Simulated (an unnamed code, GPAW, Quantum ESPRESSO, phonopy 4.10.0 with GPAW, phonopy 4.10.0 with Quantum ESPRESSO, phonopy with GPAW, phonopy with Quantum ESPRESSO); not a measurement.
# RbSnH3 (Pm-3m): what a setting does to phonons from forces

Which setting is enough for the force constants of RbSnH3 (Pm-3m)?

Program: Quantum ESPRESSO 7.5. Level of theory: DFT PBE, scalar-relativistic, plane waves, JTH PAW pseudopotentials (first level). Results are calculated unless marked as measured.

Most raw output is cut from this account.

The structure was built from a prototype and need not be the compound's stable phase.

## (1) The structure

It takes space group Pm-3m (No. 221, cubic). Conventional cell: a = 4.802 Å, b = 4.802 Å, c = 4.802 Å, α = 90.00°, β = 90.00°, γ = 90.00°. Rb has 12 H at 3.40 Å nearest. Nearest to Sn lie 6 H at 2.40 Å. Nearest to H lie 2 Sn at 2.40 Å. Farther neighbours are not listed.

## (2) A probe with smearing

A cheap run with smearing and empty bands tells whether the crystal has a gap, which sets the smearing width and the k meshes later on.

This step: DFT PBE, scalar-relativistic, plane waves, PAW; PAW set soft_1 (unnamed code).

The input, input.yaml:

```yaml
crystal:
  lattice:
    - [4.802, 0.0, 0.0]
    - [0.0, 4.802, 0.0]
    - [0.0, 0.0, 4.802]
  atoms:
    - { symbol: Rb, position: [0.0, 0.0, 0.0] }
    - { symbol: Sn, position: [0.5, 0.5, 0.5] }
    - { symbol: H, position: [0.5, 0.5, 0.0] }
    - { symbol: H, position: [0.5, 0.0, 0.5] }
    - { symbol: H, position: [0.0, 0.5, 0.5] }
kpoints:
  mp_grid: { grid: [4, 4, 4] }
hamiltonian:
  xc: pbe
  pseudopotentials: { kind: paw, paw: { folder: soft_1 } }
scf:
  occupations: { method: gaussian, width: 0.1 }
output:
  forces: true
  stress: true
  eigenvalues: true
```

Launch:

```bash
dft run input.yaml --threads 2 --pin off --max-ram 5120MiB --backend cpu --events-out ev --progress --plain --runs-dir out
```

It took 1.6 s on 2 threads of Intel Xeon at 2.70GHz, shared host; peak memory 0.35 GiB.

Numbers from this step:

| Item | Value |
| --- | --- |
| pressure | -3.159 GPa |
| volume per atom | 22.15 Å³ |
| gap on the k-mesh | 0 eV |

No gap opens on this mesh, so smearing is kept; the start stands at -3.2 GPa.

## (3) Relaxing the cell, Quantum ESPRESSO PBE

A level has its own equilibrium cell, which is sought here; levels that aren't relaxed below take the first one's cell. Plane waves with JTH PAW potentials: the basis doesn't move with the atoms and converges with the cutoff.

This step: DFT PBE, scalar-relativistic, plane waves, JTH PAW pseudopotentials (Quantum ESPRESSO 7.5).

The input, relax.py:

```python
import os
import numpy as np
from ase.io import read, write
from ase.calculators.espresso import Espresso, EspressoProfile
from ase.constraints import FixSymmetry
from ase.optimize import BFGS
from ase.filters import FrechetCellFilter

def calculator(label):
    return Espresso(profile=EspressoProfile(command='mpirun -n 2 pw.x -nk 2', pseudo_dir=os.path.abspath('pseudo')), directory=label,
                    pseudopotentials={'Rb': 'Rb.upf', 'Sn': 'Sn.upf', 'H': 'H.upf'}, kpts=(8, 8, 8),
                    input_data=dict(ecutwfc=54.0, ecutrho=270.0, occupations='smearing', smearing='fd', degauss=0.00735, conv_thr=1e-10,
                                    mixing_beta=0.7, electron_maxstep=200, tprnfor=True, tstress=True))

atoms = read('POSCAR')
atoms.set_constraint(FixSymmetry(atoms, symprec=1e-3))
atoms.calc = calculator('relax')
opt = BFGS(FrechetCellFilter(atoms), trajectory='relax.traj')
if not opt.run(fmax=0.002, steps=80):
    raise RuntimeError('relaxation not converged')
print('cell', atoms.cell.cellpar().round(4), 'volume per atom', round(atoms.get_volume() / len(atoms), 4))
```

The input, POSCAR:

```
Rb Sn H 
 1.0000000000000000
     4.8019999999999996    0.0000000000000000    0.0000000000000000
     0.0000000000000000    4.8019999999999996    0.0000000000000000
     0.0000000000000000    0.0000000000000000    4.8019999999999996
 Rb  Sn  H  
   1   1   3
Direct
  0.0000000000000000  0.0000000000000000  0.0000000000000000
  0.5000000000000000  0.5000000000000000  0.5000000000000000
  0.5000000000000000  0.5000000000000000  0.0000000000000000
  0.5000000000000000  0.0000000000000000  0.5000000000000000
  0.0000000000000000  0.5000000000000000  0.5000000000000000
```

Launch:

```bash
python relax.py
```

Step by step:

| step | energy less that of the first step (eV) | volume (Å³) |
| --- | --- | --- |
| 1 | 0.0000 | 110.73 |
| 2 | -0.0126 | 110.21 |
| 3 | -0.2596 | 97.75 |
| 4 | -0.3405 | 86.69 |
| 5 | -0.3411 | 87.14 |

```csv
"conventional cell, symmetrised",before,after,change
a (Å),4.802,4.433,-7.7 %
b (Å),4.802,4.433,-7.7 %
c (Å),4.802,4.433,-7.7 %
volume (Å³/atom),22.15,17.43,-21.3 %
```

Final coordinates:

```
Rb Sn H
1.0
     4.43343    0.00000    0.00000
     0.00000    4.43343    0.00000
     0.00000    0.00000    4.43343
Rb Sn H
1 1 3
Direct
  0.00000 0.00000 0.00000
  0.50000 0.50000 0.50000
  0.50000 0.50000 0.00000
  0.50000 0.00000 0.50000
  0.00000 0.50000 0.50000
```

Worked out from the results:

```yaml
volume_per_atom: 17.43 Å³
```

The cutoff is raised for this step, since the stress converges more slowly than the forces and a low one would shrink the cell.

## (4) Forces on displaced atoms, Quantum ESPRESSO PBE (own cell)

At the zone centre all cells move alike, so single atoms of the unit cell are moved, by 0.02 Å along the few directions that symmetry leaves unlike. A plane-wave run of another program serves as the yardstick of the series.

The input, forces.py:

```python
import os
import numpy as np
from ase.io import read, write
from ase.calculators.espresso import Espresso, EspressoProfile
from glob import glob

def calculator(label):
    return Espresso(profile=EspressoProfile(command='mpirun -n 2 pw.x -nk 2', pseudo_dir=os.path.abspath('pseudo')), directory=label,
                    pseudopotentials={'Rb': 'Rb.upf', 'Sn': 'Sn.upf', 'H': 'H.upf'}, kpts=(8, 8, 8),
                    input_data=dict(ecutwfc=40.0, ecutrho=200.0, occupations='smearing', smearing='fd', degauss=0.00735, conv_thr=1e-10,
                                    mixing_beta=0.7, electron_maxstep=200, tprnfor=True, tstress=False))

forces = []
for name in sorted(glob('POSCAR-*')):
    atoms = read(name, format='vasp')
    atoms.calc = calculator(name.replace('POSCAR', 'disp'))
    forces.append(atoms.get_forces())
    print(name, 'energy', round(atoms.get_potential_energy(), 6), 'eV  largest force', round(float(abs(forces[-1]).max()), 5), 'eV/A', flush=True)
np.save('forces.npy', np.array(forces))
```

The input, POSCAR:

```
Rb Sn H 
 1.0000000000000000
     4.4334327000000027    0.0000000000000000    0.0000000000000000
     0.0000000000000000    4.4334327000000027    0.0000000000000000
     0.0000000000000000    0.0000000000000000    4.4334327000000027
 Rb  Sn  H  
   1   1   3
Direct
  0.0000000000000000  0.0000000000000000  0.0000000000000000
  0.5000000000000000  0.5000000000000000  0.5000000000000000
  0.5000000000000000  0.5000000000000000  0.0000000000000000
  0.5000000000000000  0.0000000000000000  0.5000000000000000
  0.0000000000000000  0.5000000000000000  0.5000000000000000
```

The input, displace.py:

```python
import phonopy
from phonopy.interface.calculator import read_crystal_structure, write_supercells_with_displacements

cell, info = read_crystal_structure('POSCAR', interface_mode='vasp')
ph = phonopy.Phonopy(cell, supercell_matrix=[1, 1, 1], primitive_matrix='P')
ph.generate_displacements(distance=0.02)
write_supercells_with_displacements('vasp', ph.supercell, ph.supercells_with_displacements)
ph.save('phonopy_disp.yaml')
print(len(ph.supercells_with_displacements), 'displaced supercells of', len(ph.supercell), 'atoms')
```

Launch:

```bash
python displace.py
python forces.py
```

The largest force components lie between 0.026 and 0.068 eV/Å. The forces are taken at 40 Ry, well under the cutoff of the relaxation, so they carry a larger basis error.

## (5) Force constants by phonopy, Quantum ESPRESSO PBE (own cell)

Forces over shifts give the constants, symmetry fills in the rest, and the drift of the forces is removed so that the acoustic modes vanish at Γ.

The input, phonons.py:

```python
import numpy as np
import phonopy

ph = phonopy.load('phonopy_disp.yaml', produce_fc=False, is_nac=False)
f = np.load('forces.npy')
ph.forces = f - f.mean(axis=1, keepdims=True)
ph.produce_force_constants()
ph.symmetrize_force_constants()
ph.run_qpoints([[0, 0, 0]])
print('THz', np.round(ph.qpoints.frequencies[0], 3))
ph.set_irreps([0, 0, 0], degeneracy_tolerance=0.05)
ph.show_irreps()
```

Launch:

```bash
python phonons.py
```

Worked out from the results:

| Quantity | Value |
| --- | --- |
| highest optical zone-centre mode (no LO-TO term) | 574.7 cm⁻¹ |
| lowest optical zone-centre mode | -1121 cm⁻¹ |

No LO-TO term; unit eigenvectors of the mass-weighted matrix. Modes at Γ, with each element's share of the kinetic energy (negative means imaginary):

```csv
mode,frequency (cm⁻¹),symmetry,Rb %,Sn %,H %
1,-1120.5,T1u,0,0,99
2,-1120.5,T1u,0,0,99
3,-1120.5,T1u,0,0,99
4,0.0,T1u,41,57,1
5,0.0,T1u,41,57,1
6,0.0,T1u,41,57,1
7,76.0,T1u,59,41,1
8,76.0,T1u,59,41,1
9,76.0,T1u,59,41,1
10,543.9,T2u,0,0,100
11,543.9,T2u,0,0,100
12,543.9,T2u,0,0,100
13,574.7,T1u,0,2,98
14,574.7,T1u,0,2,98
15,574.7,T1u,0,2,98
```

Displacements in mode 3 (-1120.5 cm⁻¹), the largest set to 1:
```
Rb1  0.00  0.00  0.00
Sn2  0.00 -0.01  0.00
H3   0.00 -0.06  0.00
H4   0.00  1.00  0.00
H5   0.00 -0.06  0.00
```

Displacements in mode 15 (574.7 cm⁻¹), the largest set to 1:
```
Rb1  0.00  0.00  0.00
Sn2  0.00 -0.02  0.00
H3   0.00  1.00  0.00
H4   0.00  0.10  0.04
H5   0.00  1.00  0.04
```

The lowest optical mode at Γ is imaginary, 1121i cm⁻¹.

## (6) Displaced cells, k mesh 11×11×11

Forces are sums over the zone, so the k mesh is scanned at a fixed cell. Atomic orbitals (dzp) on a grid make a smaller and less complete basis than plane waves.

This step: DFT PBE, scalar-relativistic, numerical atomic orbitals (dzp), GPAW PAW setups (GPAW 26.7.0).

The input, forces.py:

```python
import os
import numpy as np
from ase.io import read, write
from gpaw import GPAW, FermiDirac
from glob import glob
from ase.parallel import parprint, world

def calculator(label):
    return GPAW(mode='lcao', basis='dzp', h=0.14, xc='PBE', kpts={'size': (11, 11, 11), 'gamma': True},
                occupations=FermiDirac(0.1), convergence={'density': 1e-7}, maxiter=200, txt=label + '.txt')

forces = []
for name in sorted(glob('POSCAR-*')):
    atoms = read(name, format='vasp')
    atoms.calc = calculator(name.replace('POSCAR', 'disp'))
    forces.append(atoms.get_forces())
    parprint(name, 'energy', round(atoms.get_potential_energy(), 6), 'eV  largest force', round(float(abs(forces[-1]).max()), 5), 'eV/A', flush=True)
if world.rank == 0:
    np.save('forces.npy', np.array(forces))
```

POSCAR is that of step 4.

displace.py is that of step 4.

Launch:

```bash
python displace.py
mpirun -n 2 gpaw python forces.py
```

The run was cut off at its time limit.

The time allotted to this level ran out, so this level gives no phonons.

## (7) Displaced cells, k mesh 3×3×3

forces.py, as its differences from that of step 6:

```diff
@@ -8,3 +8,3 @@
 def calculator(label):
-    return GPAW(mode='lcao', basis='dzp', h=0.14, xc='PBE', kpts={'size': (11, 11, 11), 'gamma': True},
+    return GPAW(mode='lcao', basis='dzp', h=0.14, xc='PBE', kpts={'size': (3, 3, 3), 'gamma': True},
                 occupations=FermiDirac(0.1), convergence={'density': 1e-7}, maxiter=200, txt=label + '.txt')
```

POSCAR is that of step 6.

displace.py is that of step 6.

The largest force components lie between 0.032 and 0.12 eV/Å. The forces don't sum to zero: up to 0.0081 eV/Å is left over, a ripple of the grid that the frequencies inherit.

## (8) From forces to phonons, k mesh 3×3×3

phonons.py is that of step 5.

Launch:

```bash
python phonons.py
```

The highest optical mode goes from 575 cm⁻¹ in the first run to 524 cm⁻¹ in the same cell.

## (9) The two compared: Quantum ESPRESSO PBE JTH PAW 40 (own cell) and GPAW PBE dzp, k 3x3x3

Both runs label their modes, so like is set beside like.

Worked out from the results:

| Property | Result |
| --- | --- |
| root-mean-square difference | 215.6 cm⁻¹ |
| largest difference | 395.9 cm⁻¹ |

Optical modes, paired by symmetry label. Frequencies side by side, by row:

| q (reciprocal lattice) | mode | Quantum ESPRESSO PBE JTH PAW 40 (own cell) (cm⁻¹) | GPAW PBE dzp, k 3x3x3 (cm⁻¹) |
| --- | --- | --- | --- |
| 0 0 0 | 1 | -1121 | -1516 |
| 0 0 0 | 2 | -1121 | -1516 |
| 0 0 0 | 3 | -1121 | -1516 |
| 0 0 0 | 7 | 76 | 79.6 |
| 0 0 0 | 8 | 76 | 79.6 |
| 0 0 0 | 9 | 76 | 79.6 |
| 0 0 0 | 10 | 543.9 | 380.9 |
| 0 0 0 | 11 | 543.9 | 380.9 |
| 0 0 0 | 12 | 543.9 | 380.9 |
| 0 0 0 | 13 | 574.7 | 524 |
| 0 0 0 | 14 | 574.7 | 524 |
| 0 0 0 | 15 | 574.7 | 524 |

The largest difference on the solved modes is 395.9 cm⁻¹, 35 % of the first level's largest frequency in size, on a mode that goes from 1121i to 1516i cm⁻¹.

## (10) Displaced cells, k mesh 4×4×4

forces.py, as its differences from that of step 7:

```diff
@@ -8,3 +8,3 @@
 def calculator(label):
-    return GPAW(mode='lcao', basis='dzp', h=0.14, xc='PBE', kpts={'size': (3, 3, 3), 'gamma': True},
+    return GPAW(mode='lcao', basis='dzp', h=0.14, xc='PBE', kpts={'size': (4, 4, 4), 'gamma': True},
                 occupations=FermiDirac(0.1), convergence={'density': 1e-7}, maxiter=200, txt=label + '.txt')
```

POSCAR is that of step 7.

displace.py is that of step 7.

Launch:

```bash
python displace.py
mpirun -n 2 gpaw python forces.py
```

The run was cut off at its time limit.

The time allotted to this level ran out, so this level gives no phonons.

## (11) Displaced cells, k mesh 6×6×6

forces.py, as its differences from that of step 10:

```diff
@@ -8,3 +8,3 @@
 def calculator(label):
-    return GPAW(mode='lcao', basis='dzp', h=0.14, xc='PBE', kpts={'size': (4, 4, 4), 'gamma': True},
+    return GPAW(mode='lcao', basis='dzp', h=0.14, xc='PBE', kpts={'size': (6, 6, 6), 'gamma': True},
                 occupations=FermiDirac(0.1), convergence={'density': 1e-7}, maxiter=200, txt=label + '.txt')
```

POSCAR is that of step 10.

displace.py is that of step 10.

The run was cut off at its time limit.

The time allotted to this level ran out, so this level gives no phonons.

## (12) Forces on displaced atoms, k mesh 8×8×8

forces.py, as its differences from that of step 11:

```diff
@@ -8,3 +8,3 @@
 def calculator(label):
-    return GPAW(mode='lcao', basis='dzp', h=0.14, xc='PBE', kpts={'size': (6, 6, 6), 'gamma': True},
+    return GPAW(mode='lcao', basis='dzp', h=0.14, xc='PBE', kpts={'size': (8, 8, 8), 'gamma': True},
                 occupations=FermiDirac(0.1), convergence={'density': 1e-7}, maxiter=200, txt=label + '.txt')
```

POSCAR is that of step 11.

displace.py is that of step 11.

The run was cut off at its time limit.

The time allotted to this level ran out, so this level gives no phonons.

## (13) The ladder

Results are set side by side.

Optical modes at the zone centre, no LO-TO term. Levels:

| level | volume (Å³/atom) | highest (cm⁻¹) | median (cm⁻¹) | lowest optical (cm⁻¹) | imaginary modes |
| --- | --- | --- | --- | --- | --- |
| Quantum ESPRESSO PBE JTH PAW 40 (own cell) | 17.43 | 574.7 | 310 | -1120 | 3 |
| GPAW PBE dzp, k 3x3x3 | 17.43 | 524 | 230.3 | -1516 | 3 |

The highest mode spans 524.0 to 574.7 cm⁻¹ over the rows.

## (14) Summary of results

| Item | Value |
| --- | --- |
| space group after relaxation | Pm-3m |
| highest and lowest optical mode, Quantum ESPRESSO PBE JTH PAW 40 (own cell) | 575 and -1120 cm⁻¹ |
| highest and lowest optical mode, GPAW PBE dzp, k 3x3x3 | 524 and -1516 cm⁻¹ |
| highest optical zone-centre mode (no LO-TO term) (first level) | 574.7 cm⁻¹ |

What this shows: No other member stays within 6 cm⁻¹ of the first run. With Quantum ESPRESSO PBE the optical modes of RbSnH3 at the zone centre run from 1121i to 575 cm⁻¹, so the structure is a saddle point at this level. Every level has imaginary modes at the zone centre, so this structure is a saddle point. All members share one cell. These are harmonic frequencies at zero temperature: anharmonic shifts and linewidths and thermal expansion are left out. In a metal the frequencies hang on the k mesh and the smearing, most of all near Kohn anomalies. The structure is a hypothetical one, built on a prototype. The electrons are smeared by 0.1 eV in the forces, which acts like an electron temperature; in a metal or semimetal, modes can move by several per cent with it and with the k mesh.

[Host names and launcher messages were left out of these logs when they were recorded.]

[Logs are printed without paths, hosts, clocks, repeated set-up lines and the standing remarks that a program may print on its own settings, such as how far it seeks lower states.]

[Hosts, paths, dates, database ids (printed as entryN), source tags and the programs' standing remarks are cut or masked in the printed files.]
